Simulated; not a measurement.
# Si on Pb(111): change of the work function

How does Si on the fcc site change the work function of Pb(111) as the layer fills?

Program: an electronic-structure code. Level of theory: plane-wave DFT, PBE, built-in PAW, in the first sound run; inputs show where later runs differ. Results are calculated unless marked as measured.

### Step 1. The starting structure

The cell holds 4 atoms: 4 Pb. Cell: a = 3.500 Å, b = 3.500 Å, c = 26.574 Å, α = 90.0°, β = 90.0°, γ = 60.0°. Vacuum lies along c.

### Step 2. The clean slab

The bare slab comes first, as the zero from which every change is counted. The two lowest layers are held at bulk places and the upper ones relax. The dipole correction removes the false field that a one-sided slab makes across the periodic vacuum, so each face gets a flat vacuum level of its own.

The input, input.yaml:

```yaml
crystal:
  lattice:
    - [3.5001785669, 0.0, 0.0]
    - [1.7500892834, 3.0312435567, 0.0]
    - [0.0, 0.0, 26.5736514975]
  atoms:
    - { symbol: Pb, position: [0.0, 0.0, 0.3386813438] }
    - { symbol: Pb, position: [0.3333333333, 0.3333333333, 0.4462271146] }
    - { symbol: Pb, position: [0.6666666667, 0.6666666667, 0.5537728854] }
    - { symbol: Pb, position: [0.0, 0.0, 0.6613186562] }
kpoints:
  mp_grid: { grid: [10, 10, 1] }
hamiltonian:
  xc: pbe
scf:
  occupations: { method: fermi_dirac, width: 0.1 }
  convergence: { dr2_threshold: 1.0e-08 }
efield:
  axis: 3
  dipole_correction: true
  ramp_position: 0.97
  ramp_width: 0.06
relax:
  f_tol: 0.02
  max_steps: 60
  constraints: [{ sites: [0, 1] }]
output:
  write_potential: true
  write_density: true
  volumetric_format: npy
```

Command:

```sh
dft run input.yaml --threads 4 --pin off --max-ram 12288MiB --backend cpu --events-out ev --progress --plain --runs-dir out
```

Numbers of over 12 decimals in the logs are rounded to 6 here.

The program printed:

```text
Engine: dft, aarch64-unknown-linux-gnu
Pseudopotentials: kind: paw
Pseudopotential: Pb, paw, valence charge 14, recommended cutoff 420 eV (normal), Pb.paw
Functional definition: PBE
  parameter kappa = 0.804
  parameter beta = 0.066725
  exchange = pbe_x(kappa = kappa, mu = beta*pi^2/3)
  correlation = pbe_c(beta = beta)
Crystal: 4 atoms, lattice volume = 281.944 Å³
Basis set: ecut = 420 eV, 5471 PW (Γ), exchange–correlation on 48×48×360 points (8 copies of the dense FFT grid, shifted against one another)
Bands: 34, of which v1, the nominal top of the filled ones, is band 28 counted from 1 (27 counted from 0)
Symmetry: 6 space group operations
k-points: 14 of 100 (time reversal used)
Non-local potential: Pb, projectors of the file, l = 0: 2, l = 1: 2, l = 2: 2, l = 3: 2
PAW form: soft (Blöchl's): semilocal exchange-correlation on the pseudo side does not see the compensation charge
PAW one-centre angular grid: Pb, 590 points (default); XC on 64 Gauss nodes
Initial density: superposition of atomic densities (neutral atoms: chi_scale 0, normalization atom), corrected by the library's trained network
Initial wavefunctions: pseudopotential atomic-orbital guess
Functional: x = pbe(κ = 0.804, μ = 0.219515), c = pbe(β = 0.066725)
SCF iter   1: F=—  HF=-47625.331061 eV  |F-HF|=—  |Δ(HF+E_count)|=         —  Δρ=8.70e-4  dr2=1.64e-2  ethr=1.77e-3  p=0.000 e·Å  D=7.27e-14 V/Å  ΔV_dip=-0.00 eV  dr2_dipole=1.42e-8  V_vac-E_F(+/−)=3.69/3.69 eV  ⟨swp⟩=8.6  Hψ=2271  notcnv=0
efield: sawtooth ramp at fractional position 0.9700 (set: `efield.ramp_position`, or a place that a band, a saddle search or an elastic batch's reference lends), width 0.0600; the density the first Hamiltonian is built on has a dipole p = 0.000 e·Å; the dipole correction subtracts the counter field D = 7.27e-14 V/Å, which shifts the + side's vacuum level by -0.00 eV against the − side's; the planar-averaged density in the ramp window peaks in size at 1.4e-5 e/Å³
preconditioner: auto → LDOS  [metal: Δε(μ)=0.119 eV  Ē_g=15.837 eV  σ=0.100 eV  W_gap=0.29  n_scr=22 (ndim 8)  ℏωp=16.5 eV  f_vac=0.523  D(μ)=2.04/eV (n_scr^D=8)  β→1.0]
SCF iter   2: F=—  HF=-47625.332288 eV  |F-HF|=—  |Δ(HF+E_count)|=   1.23e-3  Δρ=6.22e-4  dr2=3.26e-3  ethr=2.93e-5  p=0.000 e·Å  D=2.41e-5 V/Å  ΔV_dip=-0.00 eV  dr2_dipole=1.57e-8  V_vac-E_F(+/−)=3.71/3.71 eV  ⟨swp⟩=2.4  Hψ=1031  notcnv=0  defer=2
SCF iter   3: F=—  HF=-47625.331966 eV  |F-HF|=—  |Δ(HF+E_count)|=   3.21e-4  Δρ=3.15e-4  dr2=1.03e-3  ethr=5.82e-6  p=0.000 e·Å  D=4.06e-6 V/Å  ΔV_dip=-0.00 eV  dr2_dipole=1.67e-10  V_vac-E_F(+/−)=3.73/3.73 eV  ⟨swp⟩=2.0  Hψ=881  notcnv=0  defer=2
SCF iter   4: F=—  HF=-47625.331840 eV  |F-HF|=—  |Δ(HF+E_count)|=   1.26e-4  Δρ=9.47e-5  dr2=9.45e-5  ethr=1.84e-6  p=-0.000 e·Å  D=-1.26e-6 V/Å  ΔV_dip=0.00 eV  dr2_dipole=4.91e-11  V_vac-E_F(+/−)=3.73/3.73 eV  ⟨swp⟩=2.5  Hψ=868  notcnv=0  defer=2
SCF iter   5: F=—  HF=-47625.331819 eV  |F-HF|=—  |Δ(HF+E_count)|=   2.12e-5  Δρ=2.05e-5  dr2=3.50e-6  ethr=1.69e-7  p=-0.000 e·Å  D=-6.19e-7 V/Å  ΔV_dip=0.00 eV  dr2_dipole=5.05e-12  V_vac-E_F(+/−)=3.73/3.73 eV  ⟨swp⟩=2.6  Hψ=882  notcnv=0  defer=2
SCF iter   6: F=—  HF=-47625.331849 eV  |F-HF|=—  |Δ(HF+E_count)|=   3.04e-5  Δρ=3.00e-6  dr2=6.05e-8  ethr=6.25e-9  p=-0.000 e·Å  D=-2.71e-7 V/Å  ΔV_dip=0.00 eV  dr2_dipole=8.17e-13  V_vac-E_F(+/−)=3.73/3.73 eV  ⟨swp⟩=2.5  Hψ=900  notcnv=0  defer=2
SCF iter   7: F=-47625.331849 eV  HF=-47625.331849 eV  |F-HF|=3.26e-9  |Δ(HF+E_count)|=   1.62e-8  Δρ=1.16e-6  dr2=8.91e-9  ethr=1.79e-11  p=-0.000 e·Å  D=-1.55e-8 V/Å  ΔV_dip=0.00 eV  dr2_dipole=1.77e-13  V_vac-E_F(+/−)=3.73/3.73 eV  ⟨swp⟩=9.6  Hψ=3434  notcnv=0
SCF 1 converged in 7 iterations: F = -47625.331849 eV  dr2 = 8.91e-9
  greatest PAW one-centre occupation: 0.978 electrons in one spin orbital (limit 2), on the Pb atom at site 0 (counted from 0), in its partial waves of l = 2
relax step   1: F+E_penalty+E_count = -47625.33184911 eV  Δ(F+E_penalty+E_count) = +0.000e0 eV  max|allowed force component| = 2.121e-1 eV/Å  Δτ_max = 0.0000 Å  (7 SCF iters, accepted)
Initial density: handed on by an earlier stage of this run
Initial wavefunctions: those handed on with the density
iter 1 solved again at ethr=2.50e-5 eV; its pass at ethr=3.10e-3 eV (dr2=1.40e-2 eV) is discarded
SCF iter   1: F=—  HF=-47625.345136 eV  |F-HF|=—  |Δ(HF+E_count)|=         —  Δρ=1.02e-3  dr2=1.46e-2  ethr=2.50e-5  p=-0.000 e·Å  D=-1.55e-8 V/Å  ΔV_dip=0.00 eV  dr2_dipole=3.12e-3  V_vac-E_F(+/−)=3.74/3.74 eV  ⟨swp⟩=2.0  Hψ=1967  notcnv=0  defer=2
efield: sawtooth ramp at fractional position 0.9700 (set: `efield.ramp_position`, or a place that a band, a saddle search or an elastic batch's reference lends), width 0.0600; the density the first Hamiltonian is built on has a dipole p = -0.000 e·Å; the dipole correction subtracts the counter field D = -1.55e-8 V/Å, which shifts the + side's vacuum level by +0.00 eV against the − side's; the planar-averaged density in the ramp window peaks in size at 1.5e-7 e/Å³
preconditioner: auto → LDOS  [metal: Δε(μ)=0.103 eV  Ē_g=15.822 eV  σ=0.100 eV  W_gap=0.25  n_scr=22 (ndim 8)  ℏωp=16.5 eV  f_vac=0.520  D(μ)=2.01/eV (n_scr^D=8)  β→1.0]
SCF iter   2: F=—  HF=-47625.344267 eV  |F-HF|=—  |Δ(HF+E_count)|=   8.69e-4  Δρ=3.24e-4  dr2=6.60e-4  ethr=2.50e-5  p=-0.002 e·Å  D=-1.22e-3 V/Å  ΔV_dip=0.03 eV  dr2_dipole=3.41e-6  V_vac-E_F(+/−)=3.78/3.75 eV  ⟨swp⟩=1.7  Hψ=500  notcnv=0  defer=2
SCF iter   3: F=—  HF=-47625.344229 eV  |F-HF|=—  |Δ(HF+E_count)|=   3.83e-5  Δρ=2.00e-4  dr2=2.55e-4  ethr=1.18e-6  p=-0.000 e·Å  D=-1.01e-4 V/Å  ΔV_dip=0.00 eV  dr2_dipole=1.46e-7  V_vac-E_F(+/−)=3.74/3.74 eV  ⟨swp⟩=2.0  Hψ=884  notcnv=0  defer=2
SCF iter   4: F=—  HF=-47625.344189 eV  |F-HF|=—  |Δ(HF+E_count)|=   4.02e-5  Δρ=4.18e-5  dr2=9.74e-6  ethr=4.55e-7  p=-0.000 e·Å  D=-1.35e-4 V/Å  ΔV_dip=0.00 eV  dr2_dipole=3.47e-7  V_vac-E_F(+/−)=3.74/3.74 eV  ⟨swp⟩=2.9  Hψ=865  notcnv=0  defer=2
SCF iter   5: F=—  HF=-47625.344205 eV  |F-HF|=—  |Δ(HF+E_count)|=   1.68e-5  Δρ=1.18e-5  dr2=1.44e-6  ethr=1.74e-8  p=-0.000 e·Å  D=-1.40e-4 V/Å  ΔV_dip=0.00 eV  dr2_dipole=3.16e-7  V_vac-E_F(+/−)=3.74/3.74 eV  ⟨swp⟩=2.4  Hψ=876  notcnv=0  defer=2
SCF iter   6: F=—  HF=-47625.344206 eV  |F-HF|=—  |Δ(HF+E_count)|=   4.81e-8  Δρ=2.47e-6  dr2=2.53e-8  ethr=2.56e-9  p=-0.000 e·Å  D=-1.50e-4 V/Å  ΔV_dip=0.00 eV  dr2_dipole=4.85e-9  V_vac-E_F(+/−)=3.74/3.74 eV  ⟨swp⟩=2.8  Hψ=882  notcnv=0  defer=2
SCF iter   7: F=-47625.344206 eV  HF=-47625.344206 eV  |F-HF|=1.16e-9  |Δ(HF+E_count)|=   2.26e-8  Δρ=7.53e-7  dr2=1.86e-9  ethr=1.79e-11  p=-0.000 e·Å  D=-1.47e-4 V/Å  ΔV_dip=0.00 eV  dr2_dipole=4.69e-11  V_vac-E_F(+/−)=3.74/3.74 eV  ⟨swp⟩=9.2  Hψ=3224  notcnv=0
SCF 2 converged in 7 iterations: F = -47625.344206 eV  dr2 = 1.86e-9
relax step   2: F+E_penalty+E_count = -47625.34420552 eV  Δ(F+E_penalty+E_count) = -1.236e-2 eV  max|allowed force component| = 4.831e-2 eV/Å  Δτ_max = 0.1179 Å  (7 SCF iters, accepted)
SCF iter   1: F=—  HF=-47625.344907 eV  |F-HF|=—  |Δ(HF+E_count)|=         —  Δρ=2.70e-4  dr2=1.17e-3  ethr=1.70e-5  p=-0.000 e·Å  D=-1.47e-4 V/Å  ΔV_dip=0.00 eV  dr2_dipole=2.49e-4  V_vac-E_F(+/−)=3.75/3.74 eV  ⟨swp⟩=4.1  Hψ=1311  notcnv=0  defer=6
efield: sawtooth ramp at fractional position 0.9700 (set: `efield.ramp_position`, or a place that a band, a saddle search or an elastic batch's reference lends), width 0.0600; the density the first Hamiltonian is built on has a dipole p = -0.000 e·Å; the dipole correction subtracts the counter field D = -1.47e-4 V/Å, which shifts the + side's vacuum level by +0.00 eV against the − side's; the planar-averaged density in the ramp window peaks in size at 2.6e-7 e/Å³
preconditioner: auto → LDOS  [metal: Δε(μ)=0.098 eV  Ē_g=15.823 eV  σ=0.100 eV  W_gap=0.23  n_scr=22 (ndim 8)  ℏωp=16.5 eV  f_vac=0.520  D(μ)=2.02/eV (n_scr^D=8)  β→1.0]
SCF iter   2: F=—  HF=-47625.344829 eV  |F-HF|=—  |Δ(HF+E_count)|=   7.85e-5  Δρ=8.11e-5  dr2=6.01e-5  ethr=2.09e-6  p=-0.001 e·Å  D=-4.39e-4 V/Å  ΔV_dip=0.01 eV  dr2_dipole=4.55e-6  V_vac-E_F(+/−)=3.76/3.75 eV  ⟨swp⟩=1.1  Hψ=589  notcnv=0  defer=6
SCF iter   3: F=—  HF=-47625.344816 eV  |F-HF|=—  |Δ(HF+E_count)|=   1.24e-5  Δρ=5.07e-5  dr2=1.84e-5  ethr=1.07e-7  p=-0.000 e·Å  D=-2.84e-4 V/Å  ΔV_dip=0.01 eV  dr2_dipole=5.71e-7  V_vac-E_F(+/−)=3.75/3.74 eV  ⟨swp⟩=2.1  Hψ=867  notcnv=0  defer=6
SCF iter   4: F=—  HF=-47625.344814 eV  |F-HF|=—  |Δ(HF+E_count)|=   2.17e-6  Δρ=9.05e-6  dr2=4.56e-7  ethr=3.29e-8  p=-0.000 e·Å  D=-2.68e-4 V/Å  ΔV_dip=0.01 eV  dr2_dipole=4.53e-9  V_vac-E_F(+/−)=3.75/3.74 eV  ⟨swp⟩=2.9  Hψ=901  notcnv=0  defer=6
SCF iter   5: F=—  HF=-47625.344845 eV  |F-HF|=—  |Δ(HF+E_count)|=   3.13e-5  Δρ=2.91e-6  dr2=1.04e-7  ethr=8.13e-10  p=-0.000 e·Å  D=-2.61e-4 V/Å  ΔV_dip=0.01 eV  dr2_dipole=2.89e-9  V_vac-E_F(+/−)=3.75/3.74 eV  ⟨swp⟩=2.4  Hψ=844  notcnv=0  defer=6
SCF iter   6: F=-47625.344845 eV  HF=-47625.344845 eV  |F-HF|=4.98e-9  |Δ(HF+E_count)|=   1.07e-8  Δρ=7.91e-7  dr2=5.75e-9  ethr=1.79e-11  p=-0.000 e·Å  D=-2.62e-4 V/Å  ΔV_dip=0.01 eV  dr2_dipole=2.51e-9  V_vac-E_F(+/−)=3.75/3.74 eV  ⟨swp⟩=7.6  Hψ=3443  notcnv=0
SCF 3 converged in 6 iterations: F = -47625.344845 eV  dr2 = 5.75e-9
relax step   3: F+E_penalty+E_count = -47625.34484536 eV  Δ(F+E_penalty+E_count) = -6.398e-4 eV  max|allowed force component| = 2.338e-3 eV/Å  Δτ_max = 0.0337 Å  (6 SCF iters, accepted)
NSCF: frozen V_eff on 14 k-points
the band table was solved once a step of the walk had ended and its energy, with any forces and stress, was formed, with the checks that follow a solve (2392 applications of the Hamiltonian). They found nothing against the state; the energy, forces and stress were not computed again (output.eigenvalues in the input reference)
SCF converged after 6 iterations
Free energy (F): -47625.344845 eV
Harris-Foulkes:  -47625.344845 eV  (|F-HF|=4.98e-9)
Internal energy: -47625.277923 eV  (E = F + TS)
E sigma→0 (E₀):  -47625.311384 eV
Entropy (-TS):   -0.066922 eV (-16.731 meV/atom)
Fermi energy:    2.587129 eV
Dipole field:    D = -0.000205 V/Å  (p = -0.000320 e·Å, saw-weighted, corrected)
Work function:   Φ+ = 3.7480 eV   Φ− = 3.7425 eV
Levels:          The Fermi level and band energies are counted from a zero that moves with the ramp; work functions are not
--- Per-component energies (eV) ---
  E_band       = -612.771671
  E_kinetic    = 1153.761525
  E_local      = -42978.287190  (includes V_loc(G=0)·N_el)
  E_nonlocal   = 1398.045627
  E_hartree    = 20840.285057
  E_xc         = -881.871544
  E_vxc        = -528.228469  (∫ρ·V_xc dr)
  E_paw        = -41622.020396  (= ΣΔE_a)
  E_vpaw       = -1338.634688  (= ΣTr[D̂ρ^β])
  E_aug_tail   = 0.000190  (compensation charges beyond the density's cutoff)
  E_efield     = 0.000000  (sawtooth field / dipole correction)
  E_vefield    = 0.000748  (∫n·V_field dr)
  E_ewald      = 14464.808807
  E_smearing   = -0.066922  (= −TS)
  E_closure    = -0.000000  (closes the sum)
  Σ components = -47625.344845   (vs F -47625.344845, Δ=0.00e0)
--- Forces (eV/Å), atoms counted from 1 ---
  atom   1  Pb     0.00000000     0.00000000     0.05936288
  atom   2  Pb    -0.00000000    -0.00000000    -0.05972114
  atom   3  Pb     0.00000000     0.00000000    -0.00197813
  atom   4  Pb    -0.00000000    -0.00000000     0.00233791
  max |Σ_I F_I| component: 1.52e-6 eV/Å
--- Band table (eV; the first three rows and the last of 14) ---
  k-point 0: bands = [... 24 lower, -0.8127, 0.9855, 3.4973, 5.4484, 6.0932, 6.9429, 7.0331, 8.4707, ... 2 higher]
  k-point 1: bands = [... 24 lower, -0.6240, 1.1464, 3.6061, 5.5626, 6.2350, 6.7214, 6.9377, 7.1555, ... 2 higher]
  k-point 2: bands = [... 24 lower, -0.0786, 1.5782, 3.5012, 4.2729, 4.6354, 5.4527, 5.9466, 6.4260, ... 2 higher]
  k-point 13: bands = [... 24 lower, 0.2061, 0.2748, 0.7641, 1.1084, 1.1951, 1.8852, 2.5053, 2.8581, ... 2 higher]
--- Relaxed structure (3 steps of the walk, 3 accepted, 0 SCFs on fresh bases) ---
  F+E_penalty+E_count = -47625.34484536 eV   max|allowed force component| = 2.338e-3 eV/Å
  atoms:
    - { symbol: Pb, position: [0.0, 0.0, 0.3386813438] }
    - { symbol: Pb, position: [0.333333, 0.333333, 0.4462271146] }
    - { symbol: Pb, position: [0.666667, 0.666667, 0.559476] }
    - { symbol: Pb, position: [0, 0, 0.665402] }
```

Run time: 8.6 s. Hardware: 4 threads of Arm Neoverse V1, shared host; peak memory 0.57 GiB.

The steps of the relaxation:

| step | energy less that of the first step (eV) | largest force component (eV/Å) |
| --- | --- | --- |
| 1 | 0.0000 | 0.2121 |
| 2 | -0.0124 | 0.0483 |
| 3 | -0.0130 | 0.0023 |

Forces are held to the 6 operations that the run works with; a distortion that breaks them can't arise in this run.

The atoms that moved most (Å):

| atom | dx | dy | dz | length |
| --- | --- | --- | --- | --- |
| Pb3 | 0.000 | 0.000 | 0.152 | 0.152 |
| Pb4 | 0.000 | 0.000 | 0.109 | 0.109 |

Final coordinates:

```xyz
4
Lattice="3.5002 0.0000 0.0000 1.7501 3.0312 0.0000 0.0000 0.0000 26.5737" Properties=species:S:1:pos:R:3
Pb    0.0000    0.0000    9.0000
Pb    1.7501    1.0104   11.8579
Pb    3.5002    2.0208   14.8673
Pb    0.0000    0.0000   17.6822
```

This step gave:

```yaml
energy_at_zero_smearing: -47625.3114 eV
work_function_upper_face: 3.748 eV
dipole_along_the_normal: -3.20e-4 e·Å
```

Running mean over 2.858 Å of the planar mean; the ramp of the sawtooth is left out. Electron's electrostatic potential energy less the Fermi level against z:

| z (Å) | electron's electrostatic potential energy less the Fermi level (eV) |
| --- | --- |
| 3.5 | 3.74 |
| 4.0 | 3.74 |
| 4.5 | 3.74 |
| 5.0 | 3.73 |
| 5.5 | 3.70 |
| 6.0 | 3.59 |
| 6.5 | 3.24 |
| 7.0 | 1.92 |
| 7.5 | -0.569 |
| 8.0 | -3.19 |
| 8.5 | -4.90 |
| 9.0 | -5.37 |
| 9.5 | -5.45 |
| 10.0 | -5.47 |
| 10.5 | -5.49 |
| 11.0 | -5.49 |
| 11.5 | -5.48 |
| 12.0 | -5.42 |
| 12.5 | -5.17 |
| 13.0 | -4.76 |
| 13.5 | -4.71 |
| 14.0 | -4.95 |
| 14.5 | -5.36 |
| 15.0 | -5.49 |
| 15.5 | -5.61 |
| 16.0 | -5.71 |
| 16.5 | -5.71 |
| 17.0 | -5.60 |
| 17.5 | -5.45 |
| 18.0 | -5.16 |
| 18.5 | -3.98 |
| 19.0 | -1.54 |
| 19.5 | 1.10 |
| 20.0 | 2.93 |
| 20.5 | 3.51 |
| 21.0 | 3.68 |
| 21.5 | 3.73 |
| 22.0 | 3.74 |
| 22.5 | 3.75 |
| 23.0 | 3.75 |

The relaxation took 3 steps and lowered the energy by 0.013 eV; the largest force on the free atoms ends at 0.0023 eV/Å.

The work function of the upper face is 3.75 eV.

(Continued in part 2 of 5.)

[Logs are printed without paths, hosts, clocks, repeated set-up lines and the standing remarks that a program may print on its own settings, such as how far it seeks lower states.]

[Hosts, paths, dates, database ids (printed as entryN), source tags and the programs' standing remarks are cut or masked in the printed files.]

[Maps of the electrostatic potential energy from the program leave out the sawtooth potential of an applied field or a dipole correction, so their vacuum need not be flat; planar profiles and work functions include it.]
